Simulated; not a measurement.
# 1T-NiSeTe 3 layers, AA: dipole of the cell against applied field, fitted and tested on a withheld row

System: 1T-NiSeTe 3 layers, AA, 3 Te, 3 Ni and 3 Se in the cell. Cell as run: a = 3.627, b = 3.627, c = 30.179 Å, angles 90.0, 90.0, 120.0°, 9 atoms. From the study “3-layer 1T-NiSeTe (AA) in a perpendicular field”.

Method: plane-wave DFT, PBEsol-D3(BJ), built-in PAW; response to a field along the normal, atoms held. The program's warnings: xc potential rough in thin density. There is no gap over 0.03 eV, with or without the field. The main runs have no spin polarisation; a magnetic state could lie lower and would change these results. Spin-orbit coupling is left out, which matters for the bands of elements this heavy.

The table, with one value held back:

```tsv
applied field (V/Å)	dipole of the cell (e·Å)
-0.3	-0.3178
-0.1	-0.1311
0	?
0.1	0.0556
0.5	0.4297
```

Fit the rows given and predict the dipole of the cell at applied field = 0 V/Å.

**Law.** In a weak field the induced dipole is proportional to the field, so the points should lie on a straight line whose intercept is the permanent dipole. In symbols, p = c0 + c1 F, with dipole of the cell in e·Å.

**Fit.** Least squares on 4 rows: the means are 0.05 for F and 0.0091 for the value; the sums about the means are Sxx = 0.35 and Sxy = 0.32704. So c1 = Sxy/Sxx = 0.9344 and c0 = 0.0091 − c1 × 0.05 = -0.03762.

```tsv
applied field (V/Å)	computed	fit	computed − fit
-0.3	-0.3178	-0.31794	0.00014
-0.1	-0.1311	-0.13106	-0.00004
0.1	0.0556	0.05582	-0.00022
0.5	0.4297	0.42958	0.00012
```

The slope, 0.934 e Å²/V, is the response of the cell; times 14.40 eV Å it is a polarisability volume α of 13.5 Å³. Over the cell's area of 11.39 Å², 4πα/A = 14.8 Å, which in a slab model is d (1 − 1/ε).

**Prediction.** At applied field = 0 V/Å the law predicts -0.03762 e·Å. The computed value is -0.0378 e·Å, 0.00018 below the prediction. The row lies between fitted rows, so this is an interpolation. The miss is about equal to the rms residual of the fit, 0.00014.

Wall times in the study that this comes from, which may hold more runs than are used here (PBEsol-D3(BJ), NiTeSe, 9 atoms, k-mesh 18×18×1, cutoff 420 eV), all on 4 threads of Arm Neoverse V1, shared host:

| run | runs | wall time |
| --- | --- | --- |
| SCF, bands and DOS | 2 | 1.8 to 1.9 min each |
| SCF and bands | 3 | 94 to 96 s each |

[Logs are printed without paths, hosts, clocks, repeated set-up lines and the standing remarks that a program may print on its own settings, such as how far it seeks lower states.]

[Hosts, paths, dates, database ids (printed as entryN), source tags and the programs' standing remarks are cut or masked in the printed files.]

[Maps of the electrostatic potential energy from the program leave out the sawtooth potential of an applied field or a dipole correction, so their vacuum need not be flat; planar profiles and work functions include it.]
